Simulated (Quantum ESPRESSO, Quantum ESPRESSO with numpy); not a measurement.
# Carriers in GaP, part 6 of 6

How do electrons and holes move in GaP? Find the band edges, their curvature and the transport coefficients against doping.

Quantum ESPRESSO 7.5; DFT PBEsol, scalar-relativistic, plane waves, GBRV ultrasoft pseudopotentials.

So far. Step 4 (Ground state): At this level the gap is 1.49 eV on the k-mesh of the self-consistent run, which can miss the band edges. Step 6 (Bands along a path): On this path the gap is indirect, 1.45 eV, with the valence top at Γ and the conduction bottom between Γ and X. The least direct gap is 1.83 eV. The relaxed cell has a = 5.430 Å (conventional setting).

## (9) Curvature at the band edges

The curvature is taken from levels at small steps around each extremum, in 13 directions and at two step lengths.

bands.in

```
&CONTROL
  verbosity = 'high'
  calculation = 'bands'
  prefix      = 'x'
  outdir      = './tmp'
  pseudo_dir  = './pseudo'
/
&SYSTEM
  nbnd = 20
  ibrav       = 0
  nat         = 2
  ntyp        = 2
  ecutwfc     = 45.0
  ecutrho     = 270.0
  occupations = 'fixed'
/
&ELECTRONS
  diago_full_acc = .true.
  diago_thr_init = 1.0d-9
  conv_thr         = 1.0d-12
  mixing_beta      = 0.7
  electron_maxstep = 100
/
ATOMIC_SPECIES
 Ga     69.7230  Ga.upf
 P      30.9738  P.upf
CELL_PARAMETERS angstrom
     0.000000000    2.714873255    2.714873255
     2.714873255    0.000000000    2.714873255
     2.714873255    2.714873255    0.000000000
ATOMIC_POSITIONS crystal
 Ga     0.000000000   0.000000000   0.000000000
 P      0.250000000   0.250000000   0.250000000
K_POINTS crystal
 212
   0.000000000  0.429787773  0.429787773 1
   0.000000000  0.447071193  0.447071193 1
   0.017283420  0.429787773  0.447071193 1
   0.017283420  0.447071193  0.429787773 1
   0.012221223  0.442008996  0.454230220 1
  -0.012221223  0.442008996  0.429787773 1
   0.012221223  0.454230220  0.442008996 1
  -0.012221223  0.429787773  0.442008996 1
      [... 204 more points cut here ...]
```

Started as:

```console
$ OMP_NUM_THREADS=1 mpirun -n 4 pw.x -nk 4 -in bands.in > bands.out
```

Output:

```text
[banner, memory and clock lines left out]
Program PWSCF v.7.5

     Atomic positions and unit cell read from directory:
     ./tmp/x.save/

     Message from routine setup:
     using ibrav=0 with symmetry is DISCOURAGED, use correct ibrav instead

     G-vector sticks info

     bravais-lattice index     =            0
     lattice parameter (alat)  =       7.2554  a.u.
     unit-cell volume          =     270.0693 (a.u.)^3
     number of atoms/cell      =            2
     number of atomic types    =            2
     number of electrons       =        24.00
     number of Kohn-Sham states=           20
     kinetic-energy cutoff     =      45.0000  Ry
     charge density cutoff     =     270.0000  Ry
     Exchange-correlation= SLA  PW   PSX  PSC
                           (   1   4  10   8   0   0   0)

     celldm(1)=   7.255434  celldm(2)=   0.000000  celldm(3)=   0.000000
     celldm(4)=   0.000000  celldm(5)=   0.000000  celldm(6)=   0.000000

     crystal axes: (cart. coord. in units of alat)
               a(1) = (   0.000000   0.707107   0.707107 )
               a(2) = (   0.707107   0.000000   0.707107 )
               a(3) = (   0.707107   0.707107   0.000000 )

     reciprocal axes: (cart. coord. in units 2 pi/alat)
               b(1) = ( -0.707107  0.707107  0.707107 )
               b(2) = (  0.707107 -0.707107  0.707107 )
               b(3) = (  0.707107  0.707107 -0.707107 )

     PseudoPot. # 1 for Ga read from file:
     ./pseudo/Ga.upf
     Pseudo is Ultrasoft + core correction, Zval = 19.0
     Using radial grid of  871 points,  6 beta functions with:
                l(1) =   0
                l(2) =   0
                l(3) =   1
                l(4) =   1
                l(5) =   2
                l(6) =   2
     Q(r) pseudized with  8 coefficients,  rinner =    1.250   1.250   1.250
                                                       1.250   1.250

     PseudoPot. # 2 for P  read from file:
     ./pseudo/P.upf
     Pseudo is Ultrasoft + core correction, Zval =  5.0
     Using radial grid of  903 points,  6 beta functions with:
                l(1) =   0
                l(2) =   0
                l(3) =   1
                l(4) =   1
                l(5) =   2
                l(6) =   2
     Q(r) pseudized with  8 coefficients,  rinner =    1.300   1.300   1.300
                                                       1.300   1.300

     atomic species   valence    mass     pseudopotential
     Ga               19.00    69.72300     Ga( 1.00)
     P                 5.00    30.97380     P ( 1.00)

     24 Sym. Ops. (no inversion) found

   Cartesian axes

     site n.     atom                  positions (alat units)
         1        Ga     tau(   1) = (   0.0000000   0.0000000   0.0000000  )
         2        P      tau(   2) = (   0.3535534   0.3535534   0.3535534  )

   Crystallographic axes

     site n.     atom                  positions (cryst. coord.)
         1        Ga     tau(   1) = (  0.0000000  0.0000000  0.0000000  )
         2        P      tau(   2) = (  0.2500000  0.2500000  0.2500000  )

     number of k points=   212
                       cart. coord. in units 2pi/alat
        k(    1) = (   0.6078117   0.0000000  -0.0000000), wk =   0.0094340
        k(    2) = (   0.6322541   0.0000000  -0.0000000), wk =   0.0094340
        k(    3) = (   0.6078117   0.0244424  -0.0000000), wk =   0.0094340
        k(    4) = (   0.6078117   0.0000000   0.0244424), wk =   0.0094340
        k(    5) = (   0.6250951   0.0172834  -0.0000000), wk =   0.0094340
        k(    6) = (   0.6250951  -0.0172834  -0.0000000), wk =   0.0094340
        [...]

                       cryst. coord.
        k(    1) = (  -0.0000000   0.4297878   0.4297878), wk =   0.0094340
        k(    2) = (   0.0000000   0.4470712   0.4470712), wk =   0.0094340
        k(    3) = (   0.0172834   0.4297878   0.4470712), wk =   0.0094340
        k(    4) = (   0.0172834   0.4470712   0.4297878), wk =   0.0094340
        k(    5) = (   0.0122212   0.4420090   0.4542302), wk =   0.0094340
        k(    6) = (  -0.0122212   0.4420090   0.4297878), wk =   0.0094340
        [...]

     Dense  grid:    20179 G-vectors     FFT dimensions: (  40,  40,  40)

     Smooth grid:    11017 G-vectors     FFT dimensions: (  32,  32,  32)

     Dynamical RAM for                 wfc:       0.42 MB

     Dynamical RAM for     wfc (w. buffer):       0.42 MB

     Dynamical RAM for           str. fact:       0.62 MB

     Dynamical RAM for           local pot:       0.00 MB

     Dynamical RAM for          nlocal pot:       0.76 MB

     Dynamical RAM for                qrad:       2.64 MB

     Dynamical RAM for          rho,v,vnew:       2.39 MB

     Dynamical RAM for           G-vectors:       1.24 MB

     Dynamical RAM for          h,s,v(r/c):       0.07 MB

     Dynamical RAM for          <psi|beta>:       0.01 MB

     Dynamical RAM for                 psi:       0.84 MB

     Dynamical RAM for                hpsi:       0.84 MB

     Dynamical RAM for                spsi:       0.84 MB

     Dynamical RAM for      wfcinit/wfcrot:       0.85 MB

     Dynamical RAM for           addusdens:      14.62 MB

     The potential is recalculated from file :
     ./tmp/x.save/charge-density

     Starting wfcs are   16 randomized atomic wfcs +    4 random wfcs

     Band Structure Calculation
     Davidson diagonalization with overlap

     Computing kpt #:     1  of    53 on this pool

     Computing kpt #:     2  of    53 on this pool

     Computing kpt #:     3  of    53 on this pool

     Computing kpt #:     4  of    53 on this pool

     Computing kpt #:     5  of    53 on this pool

     Computing kpt #:     6  of    53 on this pool

     Computing kpt #:     7  of    53 on this pool

     Computing kpt #:     8  of    53 on this pool

     Computing kpt #:     9  of    53 on this pool

     Computing kpt #:    10  of    53 on this pool

     Computing kpt #:    11  of    53 on this pool

     Computing kpt #:    12  of    53 on this pool

     Computing kpt #:    13  of    53 on this pool

     Computing kpt #:    14  of    53 on this pool

     Computing kpt #:    15  of    53 on this pool

     Computing kpt #:    16  of    53 on this pool

[...]
Computing kpt #:    46  of    53 on this pool

     Computing kpt #:    47  of    53 on this pool

     Computing kpt #:    48  of    53 on this pool

     Computing kpt #:    49  of    53 on this pool

     Computing kpt #:    50  of    53 on this pool

     Computing kpt #:    51  of    53 on this pool

     Computing kpt #:    52  of    53 on this pool

     Computing kpt #:    53  of    53 on this pool

     ethr =  1.00E-09,  avg # of iterations = 48.7

     End of band structure calculation

          k = 0.6078 0.0000-0.0000 (  1379 PWs)   bands (ev):

   -86.0829 -86.0827 -86.0827  -6.8506  -6.6646  -6.6646  -6.6619  -6.6032
    -2.0969   1.3569   5.1232   5.1232   9.2356   9.7650  17.6763  17.6763
    18.4444  19.8630  21.4766  21.4766

          k = 0.6323 0.0000-0.0000 (  1371 PWs)   bands (ev):

   -86.0827 -86.0827 -86.0827  -6.8526  -6.6631  -6.6631  -6.6628  -6.6027
    -1.9650   1.1841   5.0868   5.0868   9.2409   9.6629  17.9447  17.9447
    18.6520  19.9603  21.1729  21.1729

          k = 0.6078 0.0244-0.0000 (  1375 PWs)   bands (ev):

   -86.0828 -86.0827 -86.0826  -6.8504  -6.6650  -6.6648  -6.6614  -6.6033
    -2.0948   1.3570   5.1075   5.1154   9.2627   9.7882  17.5418  17.6733
    18.5215  19.8787  21.4080  21.4841

          k = 0.6078 0.0000 0.0244 (  1375 PWs)   bands (ev):

   -86.0828 -86.0827 -86.0826  -6.8504  -6.6650  -6.6648  -6.6614  -6.6033
    -2.0948   1.3570   5.1075   5.1154   9.2627   9.7882  17.5418  17.6733
    18.5215  19.8787  21.4080  21.4841

     [... levels at further points cut ...]
          k = 0.0106-0.0106-0.0106 (  1387 PWs)   bands (ev):

   -86.0830 -86.0830 -86.0830  -6.7306  -6.7302  -6.7302  -6.6251  -6.6251
    -4.8195   7.7474   7.7849   7.7849   9.6529  11.6124  11.6146  11.6146
    16.4286  17.4822  17.4822  20.0910

     XML data file, pseudopotentials, collected wavefunctions
```

Wall time 18 s (4 MPI ranks of Arm Neoverse V1, shared host); peak memory 0.09 GiB.

This step gave:

```yaml
gap: 1.447 eV
least_direct_gap_at_the_extrema: 1.835 eV
```

Principal masses from central differences at 0.008 and 0.03 1/Å; none where several bands meet, where no mass tensor could be fitted or where the gap at the point is too small for a parabola; 0.04 and 0.08 1/Å away from Γ, extrapolated to zero step, since the plane-wave count jumps with k. Band extrema:

```tsv
band	point	k1	k2	k3	valleys in the zone	degeneracy	E - E_VBM (eV)	direct gap there (eV)	m1 (m_e)	m2 (m_e)	m3 (m_e)	DOS mass of one valley (m_e)	conductivity mass (m_e)	non-parabolicity (1/eV)
conduction	Γ-X 0.86	0	0.4298	0.4298	6	1	1.447	4.112	0.224	0.224	1.11	0.382	0.305	-
conduction	L	0	0	-0.5	4	1	1.617	2.761	0.132	0.132	1.8	0.316	0.192	-
conduction	Γ	0	0	0	1	1	1.835	1.835	0.113	0.113	0.113	0.113	0.113	0.8
valence	Γ	0	0	0	1	3	0	1.835	-	-	-	-	-	-
```

Cartesian directions of the cell. Directional masses, by row:

```tsv
band	point	branch from the edge	offset from the edge (eV)	m along 100 (m_e)	m along 010 (m_e)	m along 001 (m_e)	m along 110 (m_e)	m along 101 (m_e)	m along 011 (m_e)	m along 111 (m_e)
conduction	Γ-X 0.86	1	0	1.11	0.224	0.224	0.373	0.373	0.225	0.305
conduction	L	1	0	0.191	0.191	0.191	0.346	0.132	0.132	0.148
conduction	Γ	1	0	0.112	0.112	0.112	0.113	0.113	0.113	0.113
valence	Γ	1	0	0.368	0.368	0.368	2.72	2.72	2.72	0.87
valence	Γ	2	0	0.368	0.368	0.368	0.368	0.368	0.368	0.87
valence	Γ	3	0	0.109	0.109	0.109	0.0869	0.0869	0.0869	0.0814
```

Band alignment, in eV, zero at the valence-band maximum:

```tsv
	energy (eV)
conduction Γ-X 0.86	1.45
conduction L	1.62
conduction Γ	1.83
valence Γ	0.00
valence Γ	0.00
valence Γ	0.00
```

The refined gap is 1.447 eV, 47 meV under the value on the ground-state mesh, which misses an extremum. The valence top is threefold here, which spin–orbit coupling would split.

## (10) Transport from the interpolated bands

The bands are interpolated by star functions and summed on a fine mesh. With rigid bands and one relaxation time τ, the Seebeck coefficient is free of τ and the conductivities scale with it.

This step: DFT PBEsol, scalar-relativistic, plane waves, GBRV ultrasoft pseudopotentials (Quantum ESPRESSO with numpy post-processing).

This step gave:

```yaml
hole_density_of_states_mass_at_300_k: 1.21 m_e, all valleys
electron_density_of_states_mass_at_300_k: 1.29 m_e, all valleys; rough where light
gap_used: 1.447 eV
```

Rigid bands, constant relaxation time; rows that the mesh does not resolve are left out; x, y and z agree. Transport, by row, the first 40 of 48 rows:

```tsv
T (K)	doping (cm^-3, + holes)	mu - E_VBM (eV)	S x (uV/K)	sigma/tau x (1/(Ω m s))	kappa_e/tau x (W/(m K s))	S² sigma/tau x (W/(m K² s))	R_H, B along z (cm³/C)	Lorenz number (1e-8 V²/K²)	conductivity mass (m_e)	minority/majority carriers	mean S with tau ~ 1/DOS (uV/K)
300	-1.00e21	1.686	-59	6.89e19	5.06e14	2.39e11	-0.00415	2.45	0.409	1.60e-30	-29.7
300	-3.00e20	1.561	-85.2	2.14e19	1.51e14	1.55e11	-0.0156	2.35	0.394	6.80e-28	-45.4
300	-1.00e20	1.494	-146.9	7.79e18	4.66e13	1.68e11	-0.0505	1.99	0.362	2.70e-26	-109.3
300	-3.00e19	1.448	-238.5	2.44e18	1.33e13	1.39e11	-0.172	1.82	0.347	5.30e-25	-197.7
300	-1.00e19	1.415	-329.6	8.22e17	4.36e12	8.93e10	-0.517	1.77	0.343	5.60e-24	-287
300	-3.00e18	1.383	-432.1	2.48e17	1.30e12	4.62e10	-1.73	1.75	0.341	6.60e-23	-388.8
300	-1.00e18	1.354	-526.4	8.27e16	4.33e11	2.29e10	-5.18	1.75	0.341	6.00e-22	-482.9
300	-1.00e17	1.294	-724.7	8.27e15	4.32e10	4.34e9	-51.8	1.74	0.341	6.10e-20	-681.1
300	1.00e17	0.1503	748.3	6.75e15	4.06e10	3.78e9	67.6	2	0.417	6.10e-20	670.6
300	1.00e18	0.0905	550.2	6.76e16	4.06e11	2.05e10	6.75	2	0.417	6.00e-22	472.7
300	3.00e18	0.0616	456	2.03e17	1.22e12	4.23e10	2.24	1.99	0.416	6.60e-23	379.2
300	1.00e19	0.0288	354.1	6.82e17	4.05e12	8.56e10	0.666	1.98	0.413	5.50e-24	279.5
300	3.00e19	-0.004	263.9	2.08e18	1.21e13	1.45e11	0.216	1.93	0.406	5.20e-25	196.6
300	1.00e20	-0.0485	170	7.16e18	4.01e13	2.07e11	0.0605	1.87	0.393	2.80e-26	128.1
300	3.00e20	-0.1113	89.6	2.17e19	1.31e14	1.74e11	0.0186	2.02	0.389	8.20e-28	70.3
300	1.00e21	-0.2517	39.5	6.48e19	4.63e14	1.01e11	0.0051	2.38	0.435	1.10e-30	19.7
600	-1.00e21	1.672	-109.1	7.03e19	1.00e15	8.36e11	-0.00422	2.38	0.401	9.90e-16	-59.4
600	-3.00e20	1.537	-166.2	2.13e19	3.04e14	5.88e11	-0.015	2.38	0.397	4.50e-14	-103.6
600	-1.00e20	1.454	-241.2	7.33e18	9.83e13	4.26e11	-0.0473	2.24	0.384	6.70e-13	-180
600	-3.00e19	1.382	-337.7	2.24e18	2.89e13	2.55e11	-0.161	2.15	0.378	9.00e-12	-277.3
600	-1.00e19	1.322	-430.3	7.50e17	9.58e12	1.39e11	-0.484	2.13	0.376	8.60e-11	-370.1
600	-3.00e18	1.259	-533.3	2.25e17	2.87e12	6.41e10	-1.62	2.12	0.375	9.70e-10	-473.2
600	-1.00e18	1.202	-627.8	7.52e16	9.55e11	2.96e10	-4.85	2.12	0.375	8.80e-9	-567.6
600	-1.00e17	1.083	-826.1	7.52e15	9.55e10	5.13e9	-48.5	2.12	0.375	8.80e-7	-766
600	1.00e17	0.362	830.8	6.98e15	7.14e10	4.82e9	58.7	1.7	0.403	8.80e-7	779.2
600	1.00e18	0.2428	632.4	6.99e16	7.14e11	2.79e10	5.87	1.7	0.403	8.80e-9	581
600	3.00e18	0.1857	537.8	2.10e17	2.14e12	6.06e10	1.95	1.7	0.403	9.70e-10	486.6
600	1.00e19	0.1225	434.3	6.99e17	7.16e12	1.32e11	0.585	1.71	0.403	8.60e-11	384
600	3.00e19	0.0629	340.4	2.10e18	2.16e13	2.43e11	0.193	1.72	0.403	9.00e-12	292.4
600	1.00e20	-0.0091	239.1	7.01e18	7.37e13	4.01e11	0.0568	1.75	0.402	6.70e-13	197.4
600	3.00e20	-0.0927	151.5	2.08e19	2.36e14	4.77e11	0.0182	1.89	0.407	4.40e-14	117.2
600	1.00e21	-0.2425	78.9	6.40e19	8.54e14	3.98e11	0.00507	2.22	0.44	7.40e-16	46.9
900	-1.00e21	1.65	-150.3	7.13e19	1.46e15	1.61e12	-0.00425	2.27	0.395	1.20e-10	-90.6
900	-3.00e20	1.498	-226.3	2.14e19	4.47e14	1.09e12	-0.0147	2.32	0.395	2.90e-9	-153.6
900	-1.00e20	1.393	-309.4	7.20e18	1.49e14	6.90e11	-0.0451	2.3	0.391	3.40e-8	-235.1
900	-3.00e19	1.293	-408.7	2.17e18	4.47e13	3.63e11	-0.152	2.28	0.389	4.10e-7	-334.3
900	-1.00e19	1.206	-502.1	7.26e17	1.49e13	1.83e11	-0.457	2.28	0.388	3.80e-6	-427.6
900	-3.00e18	1.111	-605.3	2.18e17	4.49e12	7.99e10	-1.53	2.29	0.388	4.30e-5	-530.8
900	-1.00e18	1.026	-699.1	7.27e16	1.59e12	3.55e10	-4.57	2.42	0.388	3.80e-4	-624.6
900	-1.00e17	0.8502	-828.5	7.79e15	1.09e12	5.35e9	-39.8	15.5	-	0.036	-753.3
```

Mean of the diagonal. Table of Seebeck coefficient by p-type doping:

```tsv
p-type doping (cm^-3)	300 K (μV/K)	600 K (μV/K)	900 K (μV/K)
1.0e17	748	831	800
1.0e18	550	632	679
3.0e18	456	538	586
1.0e19	354	434	482
3.0e19	264	340	388
1.0e20	170	239	286
3.0e20	89.6	152	196
1.0e21	39.5	78.9	114
```

Table of density of states by energy, zero at the valence-band maximum; read off at these points:

```tsv
energy (eV)	density of states (states/eV/cell)
-1.50	1.35
-1.40	1.27
-1.30	1.37
-1.20	1.26
-1.10	1.09
-1.00	0.856
-0.90	0.708
-0.80	0.586
-0.70	0.524
-0.60	0.488
-0.50	0.379
-0.40	0.311
-0.30	0.302
-0.20	0.215
-0.10	0.158
0.00	0.014
0.10	0
0.20	0
0.30	0
0.40	0
0.50	0
0.60	0
0.70	0
0.80	0
0.90	0
1.00	0
1.10	0
1.20	0
1.30	0
1.40	0
1.50	0.099
1.60	0.178
1.70	0.312
1.80	0.486
1.90	0.538
2.00	0.613
2.10	0.7
2.20	0.856
2.30	0.957
2.40	1.16
2.50	1.28
2.60	1.48
2.70	1.77
2.74	1.91
2.80	1.69
2.90	1.73
```

Settings: bands on 18×18×18 points, 1247 star functions (5 a point), sums on 108×108×108; no shift of the gap.

The thermal density-of-states mass of electrons, 1.3 mₑ, agrees with 1.3 mₑ from the curvature and the valley count.

## (11) Outcome

| Property | Result |
| --- | --- |
| gap | 1.447 eV, indirect |
| valence-band maximum | Γ |
| conduction-band minimum | Γ–X at 0.86 |
| electron masses (mₑ) | 0.224, 0.224, 1.11 |
| electron valleys | 6 |
| hole masses along [100], from the top branch down (mₑ) | 0.368, 0.368, 0.109 |
| hole masses along [111], from the top branch down (mₑ) | 0.87, 0.87, 0.0814 |
| Seebeck coefficient at 300 K, n-type 1e19 cm⁻³ (x, y, z) | -330, -330, -330 µV/K |
| Seebeck coefficient at 300 K, p-type 1e19 cm⁻³ (x, y, z) | 354, 354, 354 µV/K |

**Reading.** GaP has an indirect gap of 1.45 eV at this level, from Γ to Γ–X at 0.86, with conductivity masses of 0.30 mₑ (from the curvature) for electrons and 0.42 mₑ (thermal average) for holes. The conduction valley is strongly anisotropic: its heaviest mass is 5.0 times its lightest. A second conduction valley lies only 0.170 eV higher and fills at high doping or temperature. The valence top is 3-fold degenerate, so holes have several branches whose masses depend on direction. Spin–orbit coupling, left out here, would split a branch off, which lowers the hole density of states and the p-type Seebeck coefficient. At 1e20 cm⁻³ and 300 K the power factor over τ is larger for holes, by a factor of 1.2; equal relaxation times are assumed, which favours heavy bands. Between 1e17 and 1e18 cm⁻³ the Seebeck coefficient of holes falls by 198 µV/K, the (k/e) ln 10 = 198 µV/K a decade of a non-degenerate gas. Semilocal functionals usually give gaps that are too small, and light masses that are too light along with them. Spin–orbit coupling is left out, which can shift and split bands of the heavier elements.

[Launcher and loader lines and one remark on files are left out of these logs.]

[Logs are printed without paths, hosts, clocks, repeated set-up lines and the standing remarks that a program may print on its own settings, such as how far it seeks lower states.]

[Hosts, paths, dates, database ids (printed as entryN), source tags and the programs' standing remarks are cut or masked in the printed files.]
